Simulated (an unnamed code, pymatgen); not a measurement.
# Rb₃N: diffraction from a script

Wanted: positions, intensities and indices of the lines of Rb3N. A made-up structure: cell and coordinates come from a r2SCAN relaxation of a made-up starting structure.

Library: pymatgen 2026.9.24; kinematic powder X-ray diffraction, neutral independent atoms without anomalous dispersion, Lorentz-polarisation factor of an unpolarised beam without monochromator. For the neutron runs: kinematic powder neutron diffraction, constant wavelength, bound coherent scattering lengths of natural elements, Lorentz factor 1/(sin² θ cos θ), nuclear scattering alone.

## Run 1: Cu Kα (mean) X-rays, λ = 1.54184 Å

sample.cif:

```cif
data_sample
_cell_length_a 7.61216
_cell_length_b 7.61216
_cell_length_c 7.61216
_cell_angle_alpha 90.0000
_cell_angle_beta 90.0000
_cell_angle_gamma 90.0000
_space_group_name_H-M_alt 'P 1'
_space_group_IT_number 1
loop_
_space_group_symop_operation_xyz
  'x,y,z'
loop_
_atom_site_label
_atom_site_type_symbol
_atom_site_fract_x
_atom_site_fract_y
_atom_site_fract_z
_atom_site_occupancy
  Rb1 Rb 0.500000 0.000000 0.000000 1
  Rb2 Rb 0.250000 0.750000 0.750000 1
  Rb3 Rb 0.250000 0.250000 0.750000 1
  Rb4 Rb 0.500000 0.500000 0.500000 1
  Rb5 Rb 0.250000 0.250000 0.250000 1
  Rb6 Rb 0.250000 0.750000 0.250000 1
  Rb7 Rb 0.000000 0.000000 0.500000 1
  Rb8 Rb 0.750000 0.750000 0.250000 1
  Rb9 Rb 0.750000 0.250000 0.250000 1
  Rb10 Rb 0.000000 0.500000 0.000000 1
  Rb11 Rb 0.750000 0.250000 0.750000 1
  Rb12 Rb 0.750000 0.750000 0.750000 1
  N1 N 0.000000 0.000000 0.000000 1
  N2 N 0.000000 0.500000 0.500000 1
  N3 N 0.500000 0.000000 0.500000 1
  N4 N 0.500000 0.500000 0.000000 1
```

File run.py:

```python
from pymatgen.analysis.diffraction.xrd import XRDCalculator
from pymatgen.io.cif import CifParser

s = CifParser("sample.cif", occupancy_tolerance=1.01).parse_structures(primitive=False)[0]
print(s.composition.formula, "|", len(s), "sites | density %.3f g/cm^3" % s.density)
calc = XRDCalculator(wavelength="CuKa")
pat = calc.get_pattern(s, two_theta_range=(5, 100))
from math import pi
print("  2theta        Q        d        I  hkl")
for tt, d, i, hkls in zip(pat.x, pat.d_hkls, pat.y, pat.hkls):
    if i >= 1:
        print(f"{tt:8.3f} {2 * pi / d:8.4f} {d:8.4f} {i:8.2f}  " + " ".join("(" + " ".join(map(str, h["hkl"])) + ")x%d" % h["multiplicity"] for h in hkls))
```

```console
$ python run.py
```

```text
Rb12 N4 | 16 sites | density 4.072 g/cm^3
  2theta        Q        d        I  hkl
  20.205   1.4297   4.3949    15.97  (1 1 1)x8
  23.372   1.6508   3.8061     8.53  (2 0 0)x6
  33.291   2.3346   2.6913   100.00  (2 2 0)x12
  39.253   2.7376   2.2952     9.08  (3 1 1)x24
  41.076   2.8593   2.1974     2.67  (2 2 2)x8
  47.795   3.3017   1.9030    17.33  (4 0 0)x6
  52.392   3.5979   1.7463     4.03  (3 3 1)x24
  53.862   3.6914   1.7021     3.72  (4 2 0)x24
  59.490   4.0437   1.5538    35.44  (4 2 2)x24
  63.503   4.2890   1.4650     3.10  (3 3 3)x8 (5 1 1)x24
  69.905   4.6692   1.3457    10.91  (4 4 0)x12
  73.618   4.8832   1.2867     3.09  (5 3 1)x48
  74.839   4.9525   1.2687     1.85  (4 4 2)x24 (6 0 0)x6
  79.661   5.2204   1.2036    15.23  (6 2 0)x24
  83.227   5.4126   1.1608     1.14  (5 3 3)x24
  84.409   5.4752   1.1476     1.11  (6 2 2)x24
  89.119   5.7186   1.0987     3.96  (4 4 4)x8
  92.646   5.8946   1.0659     1.86  (7 1 1)x24 (5 5 1)x24
  98.554   6.1768   1.0172    20.49  (6 4 2)x48
```

Time and hardware: 1.5 s on 4 threads of Arm Neoverse V1, on a shared host, peak memory 0.19 GiB.

19 lines are printed; the strongest is 220 at 33.29° (d = 2.691 Å).

## Run 2: Cu Kα (mean) X-rays, λ = 1.54184 Å

Changes to sample.cif:

```diff
@@ -32,4 +32,8 @@
-  N1 N 0.000000 0.000000 0.000000 1
-  N2 N 0.000000 0.500000 0.500000 1
-  N3 N 0.500000 0.000000 0.500000 1
-  N4 N 0.500000 0.500000 0.000000 1
+  N1 N 0.000000 0.000000 0.000000 0.95
+  P1 P 0.000000 0.000000 0.000000 0.05
+  N2 N 0.000000 0.500000 0.500000 0.95
+  P2 P 0.000000 0.500000 0.500000 0.05
+  N3 N 0.500000 0.000000 0.500000 0.95
+  P3 P 0.500000 0.000000 0.500000 0.05
+  N4 N 0.500000 0.500000 0.000000 0.95
+  P4 P 0.500000 0.500000 0.000000 0.05
```

```console
$ python run.py
```

```text
Rb12 P0.2 N3.8 | 16 sites | density 4.085 g/cm^3
  2theta        Q        d        I  hkl
  20.205   1.4297   4.3949    15.48  (1 1 1)x8
  23.372   1.6508   3.8061     8.28  (2 0 0)x6
  33.291   2.3346   2.6913   100.00  (2 2 0)x12
  39.253   2.7376   2.2952     8.81  (3 1 1)x24
  41.076   2.8593   2.1974     2.59  (2 2 2)x8
  47.795   3.3017   1.9030    17.34  (4 0 0)x6
  52.392   3.5979   1.7463     3.91  (3 3 1)x24
  53.862   3.6914   1.7021     3.61  (4 2 0)x24
  59.490   4.0437   1.5538    35.47  (4 2 2)x24
  63.503   4.2890   1.4650     3.00  (3 3 3)x8 (5 1 1)x24
  69.905   4.6692   1.3457    10.92  (4 4 0)x12
  73.618   4.8832   1.2867     2.99  (5 3 1)x48
  74.839   4.9525   1.2687     1.79  (4 4 2)x24 (6 0 0)x6
  79.661   5.2204   1.2036    15.26  (6 2 0)x24
  83.227   5.4126   1.1608     1.10  (5 3 3)x24
  84.409   5.4752   1.1476     1.07  (6 2 2)x24
  89.119   5.7186   1.0987     3.96  (4 4 4)x8
  92.646   5.8946   1.0659     1.80  (7 1 1)x24 (5 5 1)x24
  98.554   6.1768   1.0172    20.53  (6 4 2)x48
```

Run time: 1.5 s on 4 threads of Arm Neoverse V1, with other jobs on the host, peak memory 0.19 GiB.

19 lines are printed; the strongest is 220 at 33.29° (d = 2.691 Å), with P in place of N, at the fixed cell, x = 0.05.

## Run 3: Cu Kα (mean) X-rays, λ = 1.54184 Å

Changes to sample.cif:

```diff
@@ -32,8 +32,8 @@
-  N1 N 0.000000 0.000000 0.000000 0.95
-  P1 P 0.000000 0.000000 0.000000 0.05
-  N2 N 0.000000 0.500000 0.500000 0.95
-  P2 P 0.000000 0.500000 0.500000 0.05
-  N3 N 0.500000 0.000000 0.500000 0.95
-  P3 P 0.500000 0.000000 0.500000 0.05
-  N4 N 0.500000 0.500000 0.000000 0.95
-  P4 P 0.500000 0.500000 0.000000 0.05
+  N1 N 0.000000 0.000000 0.000000 0.8
+  P1 P 0.000000 0.000000 0.000000 0.2
+  N2 N 0.000000 0.500000 0.500000 0.8
+  P2 P 0.000000 0.500000 0.500000 0.2
+  N3 N 0.500000 0.000000 0.500000 0.8
+  P3 P 0.500000 0.000000 0.500000 0.2
+  N4 N 0.500000 0.500000 0.000000 0.8
+  P4 P 0.500000 0.500000 0.000000 0.2
```

```console
$ python run.py
```

```text
Rb12 P0.8 N3.2 | 16 sites | density 4.123 g/cm^3
  2theta        Q        d        I  hkl
  20.205   1.4297   4.3949    14.08  (1 1 1)x8
  23.372   1.6508   3.8061     7.54  (2 0 0)x6
  33.291   2.3346   2.6913   100.00  (2 2 0)x12
  39.253   2.7376   2.2952     8.05  (3 1 1)x24
  41.076   2.8593   2.1974     2.37  (2 2 2)x8
  47.795   3.3017   1.9030    17.36  (4 0 0)x6
  52.392   3.5979   1.7463     3.56  (3 3 1)x24
  53.862   3.6914   1.7021     3.29  (4 2 0)x24
  59.490   4.0437   1.5538    35.54  (4 2 2)x24
  63.503   4.2890   1.4650     2.73  (3 3 3)x8 (5 1 1)x24
  69.905   4.6692   1.3457    10.95  (4 4 0)x12
  73.618   4.8832   1.2867     2.71  (5 3 1)x48
  74.839   4.9525   1.2687     1.62  (4 4 2)x24 (6 0 0)x6
  79.661   5.2204   1.2036    15.32  (6 2 0)x24
  89.119   5.7186   1.0987     3.98  (4 4 4)x8
  92.646   5.8946   1.0659     1.62  (7 1 1)x24 (5 5 1)x24
  98.554   6.1768   1.0172    20.64  (6 4 2)x48
```

Run time: 1.5 s on 4 threads of Arm Neoverse V1, with other jobs on the host, peak memory 0.19 GiB.

17 lines are printed; the strongest is 220 at 33.29° (d = 2.691 Å), with P in place of N, at the fixed cell, x = 0.2.

## Run 4: Cu Kα (mean) X-rays, λ = 1.54184 Å

Changes to sample.cif:

```diff
@@ -32,8 +32,8 @@
-  N1 N 0.000000 0.000000 0.000000 0.8
-  P1 P 0.000000 0.000000 0.000000 0.2
-  N2 N 0.000000 0.500000 0.500000 0.8
-  P2 P 0.000000 0.500000 0.500000 0.2
-  N3 N 0.500000 0.000000 0.500000 0.8
-  P3 P 0.500000 0.000000 0.500000 0.2
-  N4 N 0.500000 0.500000 0.000000 0.8
-  P4 P 0.500000 0.500000 0.000000 0.2
+  N1 N 0.000000 0.000000 0.000000 0.5
+  P1 P 0.000000 0.000000 0.000000 0.5
+  N2 N 0.000000 0.500000 0.500000 0.5
+  P2 P 0.000000 0.500000 0.500000 0.5
+  N3 N 0.500000 0.000000 0.500000 0.5
+  P3 P 0.500000 0.000000 0.500000 0.5
+  N4 N 0.500000 0.500000 0.000000 0.5
+  P4 P 0.500000 0.500000 0.000000 0.5
```

```console
$ python run.py
```

```text
Rb12 P2 N2 | 16 sites | density 4.200 g/cm^3
  2theta        Q        d        I  hkl
  20.205   1.4297   4.3949    11.55  (1 1 1)x8
  23.372   1.6508   3.8061     6.21  (2 0 0)x6
  33.291   2.3346   2.6913   100.00  (2 2 0)x12
  39.253   2.7376   2.2952     6.66  (3 1 1)x24
  41.076   2.8593   2.1974     1.96  (2 2 2)x8
  47.795   3.3017   1.9030    17.39  (4 0 0)x6
  52.392   3.5979   1.7463     2.93  (3 3 1)x24
  53.862   3.6914   1.7021     2.70  (4 2 0)x24
  59.490   4.0437   1.5538    35.70  (4 2 2)x24
  63.503   4.2890   1.4650     2.23  (3 3 3)x8 (5 1 1)x24
  69.905   4.6692   1.3457    11.02  (4 4 0)x12
  73.618   4.8832   1.2867     2.20  (5 3 1)x48
  74.839   4.9525   1.2687     1.31  (4 4 2)x24 (6 0 0)x6
  79.661   5.2204   1.2036    15.45  (6 2 0)x24
  89.119   5.7186   1.0987     4.02  (4 4 4)x8
  92.646   5.8946   1.0659     1.30  (7 1 1)x24 (5 5 1)x24
  98.554   6.1768   1.0172    20.85  (6 4 2)x48
```

It took 1.4 s on 4 threads of Arm Neoverse V1, on a shared host, peak memory 0.19 GiB.

17 lines are printed; the strongest is 220 at 33.29° (d = 2.691 Å), with P in place of N, at the fixed cell, x = 0.5.

## Run 5: neutrons of λ = 1.494 Å

Changes to sample.cif:

```diff
@@ -32,8 +32,4 @@
-  N1 N 0.000000 0.000000 0.000000 0.5
-  P1 P 0.000000 0.000000 0.000000 0.5
-  N2 N 0.000000 0.500000 0.500000 0.5
-  P2 P 0.000000 0.500000 0.500000 0.5
-  N3 N 0.500000 0.000000 0.500000 0.5
-  P3 P 0.500000 0.000000 0.500000 0.5
-  N4 N 0.500000 0.500000 0.000000 0.5
-  P4 P 0.500000 0.500000 0.000000 0.5
+  N1 N 0.000000 0.000000 0.000000 1
+  N2 N 0.000000 0.500000 0.500000 1
+  N3 N 0.500000 0.000000 0.500000 1
+  N4 N 0.500000 0.500000 0.000000 1
```

Changes to run.py:

```diff
@@ -1 +1 @@
-from pymatgen.analysis.diffraction.xrd import XRDCalculator
+from pymatgen.analysis.diffraction.neutron import NDCalculator
@@ -6,2 +6,2 @@
-calc = XRDCalculator(wavelength="CuKa")
-pat = calc.get_pattern(s, two_theta_range=(5, 100))
+calc = NDCalculator(wavelength=1.494)
+pat = calc.get_pattern(s, two_theta_range=(0, 115))
@@ -11 +11 @@
-    if i >= 1:
+    if i >= 0.5:
```

```console
$ python run.py
```

```text
Rb12 N4 | 16 sites | density 4.072 g/cm^3
  2theta        Q        d        I  hkl
  19.572   1.4297   4.3949     0.95  (1 1 1)x8
  22.637   1.6508   3.8061     0.54  (2 0 0)x6
  32.229   2.3346   2.6913   100.00  (2 2 0)x12
  37.988   2.7376   2.2952     0.81  (3 1 1)x24
  46.224   3.3017   1.9030    26.11  (4 0 0)x6
  57.469   4.0437   1.5538    73.04  (4 2 2)x24
  67.438   4.6692   1.3457    28.88  (4 4 0)x12
  70.980   4.8832   1.2867     0.59  (5 3 1)x48
  76.726   5.2204   1.2036    49.01  (6 2 0)x24
  85.669   5.7186   1.0987    14.56  (4 4 4)x8
  94.506   6.1768   1.0172    80.88  (6 4 2)x48
  97.836   6.3401   0.9910     0.65  (7 3 1)x48 (5 5 3)x24
 103.452   6.6033   0.9515     9.69  (8 0 0)x6
 112.750   7.0039   0.8971    57.83  (8 2 2)x24 (6 6 0)x12
```

Time and hardware: 1.4 s on 4 threads of Arm Neoverse V1, with other jobs on the host, peak memory 0.19 GiB.

14 lines are printed; the strongest is 220 at 32.23° (d = 2.691 Å).

**Reading.** The cell of run 1 is cubic, Fm-3m. All indices obey h, k, l all odd or all even, so the lattice is face-centred (F). The space group sets no further condition on zones or rows. Absences alone leave F23, Fm-3, F432, F-43m and Fm-3m; intensities must choose among them.

[Logs are printed without paths, hosts, clocks, repeated set-up lines and the standing remarks that a program may print on its own settings, such as how far it seeks lower states.]

[A formula made up here can match a known compound.]
